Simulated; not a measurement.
## W2CO2 monolayer: following an unstable mode

Aim: this structure of W2CO2 monolayer is to be tested for unstable modes, and one is followed downhill.

Main program and level: unnamed code; DFT PBE, scalar-relativistic, plane waves, PAW.

## (1) Starting point

The cell holds 5 atoms: 1 C, 2 W and 2 O. Cell: a = 3.113 Å, b = 3.113 Å, c = 32.600 Å, α = 90.0°, β = 90.0°, γ = 120.0°. Vacuum lies along c.

## (2) Phonons on a q mesh

The cell comes from relaxations at this level that are not shown. Stability and thermal properties need the whole zone. Linear response on a 4×4×1 q mesh gives force constants as far as a supercell of that size would.

Contents of input.yaml:

```yaml
crystal:
  lattice:
    - [3.112564471, 0.0, 0.0]
    - [-1.5562822355, 2.6955599028, 0.0]
    - [0.0, 0.0, 32.6]
  atoms:
    - { symbol: C, position: [0.0, 0.0, 0.3067484663] }
    - { symbol: W, position: [0.3333333333, 0.6666666667, 0.3406255946] }
    - { symbol: W, position: [0.6666666667, 0.3333333333, 0.2728713379] }
    - { symbol: O, position: [0.6666666667, 0.3333333333, 0.3754018262] }
    - { symbol: O, position: [0.3333333333, 0.6666666667, 0.2380951064] }
  periodic: [true, true, false]
kpoints:
  mp_grid: { grid: [20, 20, 1] }
hamiltonian:
  xc: pbe
scf:
  occupations: { method: methfessel_paxton, width: 0.15 }
output:
  eigenvalues: true
phonons:
  method: dfpt
  qmesh: [4, 4, 1]
  temperatures: { t_max: 1000, t_step: 50 }
  qpath:
    path:
      - [0.0, 0.0, 0.0]
      - [0.5, 0.0, 0.0]
      - [0.33333333, 0.33333333, 0.0]
      - [0.0, 0.0, 0.0]
    npoints: 10
```

Launch:

```sh
$ dft run input.yaml --threads 8 --pin off --max-ram 14336MiB --backend cpu --events-out ev --progress --plain --runs-dir out
```

Numbers of over 12 decimals in the logs are rounded to 6 here.

The program printed:

```text
Warning: crystal.symmetry: narrowed to the stabiliser of the run's FFT grids — unitary ops 12 → 6. A phonons.method: dfpt run fills in the rows of the dynamical matrix that it does not solve by its symmetry operations, which is exact only for operations that map its FFT grids onto themselves: filled in by any other, the frequencies could depend on the order in which like atoms are typed, or, by more than the grids' own error, on where the crystal sits among the grids' points. Excluded: 6 operations. The run can therefore solve more perturbations, solve them on more k-points, or both, and cost more. [rest of the remark cut]
Engine: dft, aarch64-unknown-linux-gnu
Pseudopotentials: kind: paw
Pseudopotential: C, paw, valence charge 4, recommended cutoff 420 eV (normal), C.paw
Pseudopotential: W, paw, valence charge 14, recommended cutoff 420 eV (normal), W.paw
Pseudopotential: O, paw, valence charge 6, recommended cutoff 420 eV (normal), O.paw
Functional definition: PBE
  parameter kappa = 0.804
  parameter beta = 0.066725
  exchange = pbe_x(kappa = kappa, mu = beta*pi^2/3)
  correlation = pbe_c(beta = beta)
Crystal: 5 atoms, lattice volume = 273.517 Å³
Basis set: ecut = 420 eV, 5317 PW (Γ), exchange–correlation on 48×48×450 points (8 copies of the dense FFT grid, shifted against one another)
Bands: 27, of which v1, the nominal top of the filled ones, is band 22 counted from 1 (21 counted from 0)
Symmetry: 12 space group operations
k-points: 44 of 400 (irreducible under 6 space group operations, time reversal used)
Non-local potential: C, projectors of the file, l = 0: 2, l = 1: 2, l = 2: 1
Non-local potential: W, projectors of the file, l = 0: 3, l = 1: 2, l = 2: 2, l = 3: 1
Non-local potential: O, projectors of the file, l = 0: 2, l = 1: 2, l = 2: 1
PAW form: soft (Blöchl's): semilocal exchange-correlation on the pseudo side does not see the compensation charge
PAW one-centre angular grid: C, 110 points (default); XC on 64 Gauss nodes
PAW one-centre angular grid: W, 590 points (default); XC on 64 Gauss nodes
PAW one-centre angular grid: O, 110 points (default); XC on 64 Gauss nodes
Initial density: superposition of atomic densities (neutral atoms: chi_scale 0, normalization atom), corrected by the library's trained network
Initial wavefunctions: pseudopotential atomic-orbital guess
Functional: x = pbe(κ = 0.804, μ = 0.219515), c = pbe(β = 0.066725)
SCF iter   1: F=—  HF=-22154.794105 eV  |F-HF|=—  |Δ(HF+E_count)|=         —  Δρ=5.22e-3  dr2=7.47e-2  ethr=1.77e-3  ⟨swp⟩=13.1  Hψ=9521  notcnv=0
preconditioner: auto → LDOS  [metal: Δε(μ)=0.012 eV  Ē_g=9.381 eV  σ=0.150 eV  W_gap=0.07  n_scr=20 (ndim 8)  ℏωp=11.9 eV  f_vac=0.780  D(μ)=1.72/eV (n_scr^D=10)  β→1.0]
SCF iter   2: F=—  HF=-22154.798882 eV  |F-HF|=—  |Δ(HF+E_count)|=   4.78e-3  S|Δr|=    0.00e0  Δρ=4.33e-3  dr2=4.68e-2  ethr=1.70e-4  ⟨swp⟩=3.8  Hψ=3755  notcnv=0  defer=7
SCF iter   3: F=—  HF=-22154.787540 eV  |F-HF|=—  |Δ(HF+E_count)|=   1.13e-2  S|Δr|=    0.00e0  Δρ=6.24e-4  dr2=8.05e-4  ethr=1.06e-4  ⟨swp⟩=3.0  Hψ=2437  notcnv=0  defer=7
SCF iter   4: F=—  HF=-22154.787933 eV  |F-HF|=—  |Δ(HF+E_count)|=   3.94e-4  S|Δr|=    0.00e0  Δρ=2.07e-4  dr2=1.23e-4  ethr=1.83e-6  ⟨swp⟩=3.2  Hψ=2805  notcnv=0  defer=7
SCF iter   5: F=—  HF=-22154.787896 eV  |F-HF|=—  |Δ(HF+E_count)|=   3.68e-5  S|Δr|=    0.00e0  Δρ=6.27e-5  dr2=6.27e-6  ethr=2.81e-7  ⟨swp⟩=3.3  Hψ=2726  notcnv=0  defer=7
SCF iter   6: F=—  HF=-22154.787900 eV  |F-HF|=—  |Δ(HF+E_count)|=   3.86e-6  S|Δr|=    0.00e0  Δρ=1.46e-5  dr2=5.00e-7  ethr=1.43e-8  ⟨swp⟩=3.6  Hψ=2907  notcnv=0  defer=7
SCF iter   7: F=—  HF=-22154.787716 eV  |F-HF|=—  |Δ(HF+E_count)|=   1.85e-4  S|Δr|=    0.00e0  Δρ=3.41e-6  dr2=2.73e-8  ethr=1.14e-9  ⟨swp⟩=3.5  Hψ=2804  notcnv=0  defer=2
SCF iter   8: F=—  HF=-22154.787716 eV  |F-HF|=—  |Δ(HF+E_count)|=   7.66e-8  S|Δr|=    0.00e0  Δρ=4.62e-7  dr2=5.68e-10  ethr=6.21e-11  ⟨swp⟩=3.6  Hψ=2919  notcnv=0  defer=2
SCF iter   9: F=—  HF=-22154.787716 eV  |F-HF|=—  |Δ(HF+E_count)|=   2.78e-9  S|Δr|=    0.00e0  Δρ=1.28e-7  dr2=4.43e-11  ethr=1.29e-12  ⟨swp⟩=4.0  Hψ=3232  notcnv=0  defer=2
SCF iter  10: F=-22154.787716 eV  HF=-22154.787716 eV  |F-HF|=2.55e-11  |Δ(HF+E_count)|=  1.31e-10  S|Δr|=    0.00e0  Δρ=2.67e-8  dr2=1.63e-12  ethr=1.00e-12  ⟨swp⟩=18.5  Hψ=11433  notcnv=0
SCF 1 converged in 10 iterations: F = -22154.787716 eV  dr2 = 1.63e-12
  greatest PAW one-centre occupation: 1.000 electrons in one spin orbital (limit 2), on the W atom at site 2 (counted from 0), in its partial waves of l = 0
phonons: the bands overlap, so this run is a metal and interpolates without the dipole-dipole term. If the crystal is really an insulator or semiconductor, its LO-TO splitting is missing
NSCF: frozen V_eff on 44 k-points
NSCF: frozen V_eff on 111 k-points
DFPT response loops at q = (0, 0, 0) (fractional): preconditioner auto → none (partly filled bands, converged f_vac=0.778); β = 0.50; Broyden in place of MSR1
NSCF: frozen V_eff on 420 k-points
DFPT response loops at q = (0, 0.25, 0) (fractional): mixed as the last ones told, above
NSCF: frozen V_eff on 222 k-points
DFPT response loops at q = (0, -0.5, 0) (fractional): mixed as the last ones told, above
NSCF: frozen V_eff on 800 k-points
DFPT response loops at q = (0.25, 0.25, 0) (fractional): mixed as the last ones told, above
SCF converged after 10 iterations
Stability not checked: this state was not tested for a lower state beside it, because cold or Methfessel-Paxton smearing, or corrected tetrahedra, fill the levels in a way that the test cannot read (fill_not_monotonic; see scf.lower_state_search)
Free energy (F): -22154.787716 eV
Harris-Foulkes:  -22154.787716 eV  (|F-HF|=2.55e-11)
Internal energy: -22154.785502 eV  (E = F + TS)
E sigma→0 (E₀):  -22154.787162 eV
Entropy (-TS):   -0.002213 eV (-0.443 meV/atom)
Fermi energy:    -5.890397 eV
--- Per-component energies (eV) ---
  E_band       = -1253.748360
  E_kinetic    = 1341.825510
  E_local      = -135279.790557  (includes V_loc(G=0)·N_el)
  E_nonlocal   = 121.792114
  E_hartree    = 66807.443395
  E_xc         = -729.985375
  E_vxc        = -726.022789  (∫ρ·V_xc dr)
  E_paw        = -17538.914240  (= ΣΔE_a)
  E_vpaw       = -326.444194  (= ΣTr[D̂ρ^β])
  E_aug_tail   = 0.004704  (compensation charges beyond the density's cutoff)
  E_ewald      = 63122.838947
  E_smearing   = -0.002213  (= −TS)
  E_closure    = 0.000000  (closes the sum)
  Σ components = -22154.787716   (vs F -22154.787716, Δ=0.00e0)
--- Band table (eV; the first three rows and the last of 44) ---
  k-point 0: bands = [... 18 lower, -8.6859, -8.6859, -8.4401, -8.4401, -6.6459, -5.1720, -5.1720, -4.4227, ... 1 higher]
  k-point 1: bands = [... 18 lower, -9.0503, -8.7141, -8.1572, -8.0719, -6.6219, -5.1335, -5.1315, -4.3707, ... 1 higher]
  k-point 2: bands = [... 18 lower, -9.4714, -8.6365, -8.0269, -7.6380, -6.4934, -5.0345, -5.0075, -4.2154, ... 1 higher]
  k-point 43: bands = [... 18 lower, -10.5537, -10.2460, -6.7785, -6.3587, -6.3524, -4.0557, -4.0007, -3.3358, ... 1 higher]
--- Phonons (Γ-DFPT): 10 representative perturbations + reference (Σ response iterations 52) ---
  ASR residual: 3.142e-5 → 0.000e0 eV/Å²; symmetrization residual: 5.389e-6 eV/Å²
  The last average, over the group as it would stand without the narrowing to the FFT grids, took up to 1.415e-6 eV/Å² of the zone centre's force constants
  ASR residual per site (eV/Å²): 1.58e-5 3.14e-5 2.91e-5 1.23e-5 1.23e-5
  Γ frequencies (cm⁻¹): 0.00 0.00 0.00 129.27 129.27 218.47 315.43 315.43 348.27 348.27 516.78 533.00 635.99 777.39 777.39
--- Phonons (arbitrary-q DFPT): 4 irreducible q on the 4×4×1 mesh ---
  q = [0.0000, 0.0000, 0.0000] (star 1, of the zone-centre solve; hermiticity 3.36e-7, symmetrization 1.38e-13, taken by the last average 4.41e-8): -0.00 -0.00 -0.00 129.27 129.27 218.47 315.43 315.43 348.27 348.27 516.78 533.00 635.99 777.39 777.39
  q = [0.0000, 0.2500, 0.0000] (star 6, 15 solved perturbations on 210 of 400 k-point pairs; hermiticity 5.28e-7, symmetrization 5.25e-11, taken by the last average 2.22e-7): -65.07 -52.50 66.67 104.59 116.25 185.86 316.54 328.78 353.62 387.59 485.14 504.36 645.45 778.27 781.15
  q = [0.0000, -0.5000, 0.0000] (star 3, 15 solved perturbations on 111 of 400 k-point pairs; hermiticity 4.97e-7, symmetrization 6.17e-11, taken by the last average 7.41e-8): -89.64 -81.52 91.50 118.18 124.43 202.88 337.04 344.70 384.52 390.26 469.20 476.58 647.65 762.84 770.11
  q = [0.2500, 0.2500, 0.0000] (star 6, 10 solved perturbations in 3050 linear systems a pass and spin channel, the states on 400 of 400 k-point pairs; hermiticity 4.22e-7, symmetrization 7.18e-11, taken by the last average 1.68e-7): -131.81 -48.19 60.88 113.65 137.97 198.97 319.11 363.13 374.74 382.12 468.23 473.42 639.71 766.40 787.00
  sum rule: each row above includes the acoustic sum rule's correction from the zone centre's row sums; it moved no ω² by more than (0.60 cm⁻¹)²
  mesh force constants: q→R imaginary residual 5.80e-18; ASR residual 3.142e-5 → 0.000e0 eV/Å²; symmetrization residual 2.842e-14 eV/Å²
  interpolated dispersion: 31 rows × 15 modes
  density of states and harmonic sums: on the 24×24×1 q-mesh, interpolated from the force constants of a 4×4×1 supercell (no non-analytic term)
  largest difference from the sums on the solved wave vectors: F 7.50e-2 eV, S 9.34e-5 and C_V 1.91e-5 eV/K
  zero-point energy: 0.314852 eV/cell   skipped modes (ω ≤ 0): 115, of them read as no rigid motion or as one in doubt: 112 (1.844e0 modes/cell left out, lowest -131.81 cm⁻¹)   left out of the sums: 1.23e-1 of the cell's modes: C_V's classical limit lies that fraction below 3 k_B per atom; for a crystal, a wire or a layer, F and S can be off by more, and a phonons.interpolated_qmesh denser along its periods is the remedy for the sampling
```

Elapsed: 15 min, on 8 threads of Arm Neoverse V2, shared host; peak memory 5.7 GiB.

In the SCF lines HF is the Harris–Foulkes energy and dr2 the Hartree energy of the density residual, in eV; the loop may stop once dr2 is under the threshold and the program's other checks hold. Hψ counts applications of the Hamiltonian.

This step gave:

| Quantity | Value |
| --- | --- |
| gap on the k-mesh | 0 eV |
| sum-rule residual before enforcement | 3.14e-5 eV/Å² |
| lowest frequency on the path | -132.8 cm⁻¹ |
| point group | -3m |
| highest frequency on the path or at a solved wavevector | 787.6 cm⁻¹ |
| area per atom | 1.678 Å² |
| highest optical mode at the zone centre (no LO-TO term) | 777.4 cm⁻¹ |
| lowest optical zone-centre mode | 129.3 cm⁻¹ |
| lowest mode on the q mesh (acoustic modes at Γ apart) | -131.8 cm⁻¹ |

Frequencies (cm⁻¹) solved at each irreducible wavevector; negative means imaginary. Frequencies by wavevector, by row:

| q in reciprocal lattice units | star | mode 1 | mode 2 | mode 3 | mode 4 | mode 13 | mode 14 | mode 15 |
| --- | --- | --- | --- | --- | --- | --- | --- | --- |
| 0 0 0 | 1 | 0 | 0 | 0 | 129.3 | 636 | 777.4 | 777.4 |
| 0 0.25 0 | 6 | -65.1 | -52.5 | 66.7 | 104.6 | 645.5 | 778.3 | 781.1 |
| 0 -0.5 0 | 3 | -89.6 | -81.5 | 91.5 | 118.2 | 647.6 | 762.8 | 770.1 |
| 0.25 0.25 0 | 6 | -131.8 | -48.2 | 60.9 | 113.7 | 639.7 | 766.4 | 787 |

Interpolated from a 4×4×1 q mesh. Phonon branches along the path, in cm⁻¹:

| point | branch 1 | branch 2 | branch 3 | branch 4 | branch 12 | branch 13 | branch 14 | branch 15 |
| --- | --- | --- | --- | --- | --- | --- | --- | --- |
| Γ | 0 | 0 | 0 | 129 | 533 | 636 | 777 | 777 |
| halfway | -65 | -52 | 67 | 105 | 504 | 645 | 778 | 781 |
| M | -90 | -82 | 92 | 118 | 477 | 648 | 763 | 770 |
| halfway | -107 | -84 | 72 | 122 | 470 | 641 | 767 | 779 |
| K | -80 | -80 | -69 | 136 | 465 | 634 | 778 | 778 |
| halfway | -110 | 49 | 52 | 101 | 490 | 645 | 774 | 786 |
| Γ | 0 | 0 | 0 | 129 | 533 | 636 | 777 | 777 |

Symmetry leaves 4 wavevectors to solve. The lowest mode among them, the acoustic zeros apart, lies at q = (0.25, 0.25, 0) and is imaginary, 131.8i cm⁻¹, so the energy falls along it.

## (3) The mode frozen in, largest atomic shift 0 Å

The mode followed lies at q = (0, -0.5, 0) with frequency 81.5i cm⁻¹, one of the unstable modes though not the softest. At small amplitude the distorted cell has space group no. 13 by a symmetry search on the positions. The undistorted cell that holds it gives the zero of energy on the same k mesh.

System of this step: W2CO2 monolayer. The cell holds 10 atoms: 2 C, 4 W and 4 O. Its edges and angles: a = 3.113 Å, b = 5.391 Å, c = 32.600 Å, α = 90.0°, β = 90.0°, γ = 90.0°. It derives from W2CO2. Vacuum lies along c.

Contents of input.yaml:

```yaml
crystal:
  lattice:
    - [3.112564471, 0.0, 0.0]
    - [0.0, 5.3911198055, 0.0]
    - [0.0, 0.0, 32.6]
  atoms:
    - { symbol: C, position: [0.0, 0.0, 0.3067484663] }
    - { symbol: C, position: [0.5, 0.5, 0.3067484663] }
    - { symbol: W, position: [0.0, 0.3333333333, 0.3406255946] }
    - { symbol: W, position: [0.5, 0.8333333333, 0.3406255946] }
    - { symbol: W, position: [0.5, 0.1666666667, 0.2728713379] }
    - { symbol: W, position: [0.0, 0.6666666667, 0.2728713379] }
    - { symbol: O, position: [0.5, 0.1666666667, 0.3754018262] }
    - { symbol: O, position: [0.0, 0.6666666667, 0.3754018262] }
    - { symbol: O, position: [0.0, 0.3333333333, 0.2380951064] }
    - { symbol: O, position: [0.5, 0.8333333333, 0.2380951064] }
  periodic: [true, true, false]
kpoints:
  mp_grid: { grid: [12, 8, 1] }
hamiltonian:
  xc: pbe
scf:
  occupations: { method: methfessel_paxton, width: 0.15 }
output:
  forces: true
  stress: true
  eigenvalues: true
```

The program printed:

```text
[...]
Crystal: 10 atoms, lattice volume = 547.035 Å³
Basis set: ecut = 420 eV, 10697 PW (Γ), exchange–correlation on 48×80×450 points (8 copies of the dense FFT grid, shifted against one another)
Bands: 54, of which v1, the nominal top of the filled ones, is band 44 counted from 1 (43 counted from 0)
Symmetry: 8 space group operations
[...]
k-points: 35 of 96
[...]
k-point 0: bands = [... 40 lower, -8.5742, -8.4398, -8.4389, -6.6462, -5.3394, -5.2532, -5.1722, -5.1704, ... 6 higher]
  k-point 1: bands = [... 40 lower, -8.5880, -8.1017, -7.9596, -6.6024, -5.4680, -5.2225, -5.1113, -5.1094, ... 6 higher]
  k-point 2: bands = [... 40 lower, -8.5792, -8.0323, -7.4396, -6.3768, -5.7964, -5.1709, -4.9790, -4.9066, ... 6 higher]
  k-point 34: bands = [... 40 lower, -8.5735, -8.5735, -5.3394, -5.3394, -5.2546, -5.2546, -4.2213, -4.2213, ... 6 higher]
[key lines of the parts left out:]
SCF converged after 8 iterations
Free energy (F): -44309.581208 eV
Fermi energy:    -5.861323 eV
P = ½ c Tr σ = -0.1360 N/m
```

The job ended after 9 s (8 threads; peak memory 2.1 GiB; 69 s of CPU time).

Numbers from this step:

* energy from the undistorted cell: 0 meV/atom

## (4) The mode frozen in, largest atomic shift 0.08 Å

The atoms are moved along the unstable eigenvector, the largest shift by 0.08 Å, with the cell fixed.

Contents of input.yaml:

```yaml
crystal:
  lattice:
    - [3.112564471, 0.0, 0.0]
    - [0.0, 5.3911198055, 0.0]
    - [0.0, 0.0, 32.6]
  atoms:
    - { symbol: C, position: [-0.0257022789, 0.0, 0.3067484663] }
    - { symbol: C, position: [0.5257022789, 0.5, 0.3067484663] }
    - { symbol: W, position: [0.0227705809, 0.3333333333, 0.3406255946] }
    - { symbol: W, position: [0.4772294191, 0.8333333333, 0.3406255946] }
    - { symbol: W, position: [0.4772294191, 0.1666666667, 0.2728713379] }
    - { symbol: W, position: [0.0227705809, 0.6666666667, 0.2728713379] }
    - { symbol: O, position: [0.5087592079, 0.1666666667, 0.3754018262] }
    - { symbol: O, position: [-0.0087592079, 0.6666666667, 0.3754018262] }
    - { symbol: O, position: [-0.0087592079, 0.3333333333, 0.2380951064] }
    - { symbol: O, position: [0.5087592079, 0.8333333333, 0.2380951064] }
  periodic: [true, true, false]
kpoints:
  mp_grid: { grid: [12, 8, 1] }
hamiltonian:
  xc: pbe
scf:
  occupations: { method: methfessel_paxton, width: 0.15 }
output:
  forces: true
  stress: true
  eigenvalues: true
```

The program printed:

```text
[...]
Crystal: 10 atoms, lattice volume = 547.035 Å³
Basis set: ecut = 420 eV, 10697 PW (Γ), exchange–correlation on 48×80×450 points (8 copies of the dense FFT grid, shifted against one another)
Bands: 54, of which v1, the nominal top of the filled ones, is band 44 counted from 1 (43 counted from 0)
Symmetry: 4 space group operations
[...]
k-points: 35 of 96
[...]
k-point 0: bands = [... 40 lower, -8.5432, -8.3909, -8.3766, -6.7878, -5.2604, -5.2130, -5.1808, -5.1642, ... 6 higher]
  k-point 1: bands = [... 40 lower, -8.5682, -8.0717, -7.9396, -6.7662, -5.3229, -5.2801, -5.1027, -5.1012, ... 6 higher]
  k-point 2: bands = [... 40 lower, -8.5494, -8.0080, -7.4527, -6.6359, -5.5605, -5.2709, -4.9650, -4.9603, ... 6 higher]
  k-point 34: bands = [... 40 lower, -8.5687, -8.5687, -5.2692, -5.2692, -5.2382, -5.2382, -4.3805, -4.3805, ... 6 higher]
[key lines of the parts left out:]
SCF converged after 8 iterations
Free energy (F): -44309.614633 eV
Fermi energy:    -5.799299 eV
P = ½ c Tr σ = 0.1788 N/m
```

The job ended after 8.8 s (8 threads; peak memory 2.1 GiB).

Numbers from this step:

| Property | Result |
| --- | --- |
| energy from the undistorted cell | -3.255 meV/atom |

The energy, extrapolated to zero smearing, is -3.25 meV/atom against the undistorted cell.

## (5) Energy along the mode, all amplitudes (two of the runs are shown above)

An imaginary frequency means negative curvature, so the energy should fall and then rise again as anharmonic terms take over.

Numbers from this step:

```yaml
depth_at_the_lowest_point_sampled: 3.255 meV/atom
largest_atomic_shift_at_that_point: 0.08 Å
```

Table of energy from the parent by largest atomic shift:

| largest atomic shift (Å) | energy from the parent (meV/atom) |
| --- | --- |
| 0.0000 | 0 |
| 0.0400 | -0.983 |
| 0.0800 | -3.25 |
| 0.1400 | -2.27 |
| 0.2200 | 19.0 |

Displacement at unit largest shift by atom:

| atom | x (Å) | y (Å) | z (Å) | size |
| --- | --- | --- | --- | --- |
| C1 | -1.00 | 0.00 | 0.00 | 1.00 |
| C2 | 1.00 | 0.00 | 0.00 | 1.00 |
| W3 | 0.89 | 0.00 | 0.00 | 0.89 |
| W4 | -0.89 | 0.00 | 0.00 | 0.89 |
| W5 | -0.89 | 0.00 | 0.00 | 0.89 |
| W6 | 0.89 | 0.00 | 0.00 | 0.89 |
| O7 | 0.34 | 0.00 | 0.00 | 0.34 |
| O8 | -0.34 | 0.00 | 0.00 | 0.34 |
| O9 | -0.34 | 0.00 | 0.00 | 0.34 |
| O10 | 0.34 | 0.00 | 0.00 | 0.34 |

The lowest of the steps tried is at 0.08 Å, 3.25 meV/atom below the parent; the bottom of the well need not coincide with a step.

(Part 1 of 2 ends here.)

[Logs are printed without paths, hosts, clocks, repeated set-up lines and the standing remarks that a program may print on its own settings, such as how far it seeks lower states.]

[Hosts, paths, dates, database ids (printed as entryN), source tags and the programs' standing remarks are cut or masked in the printed files.]
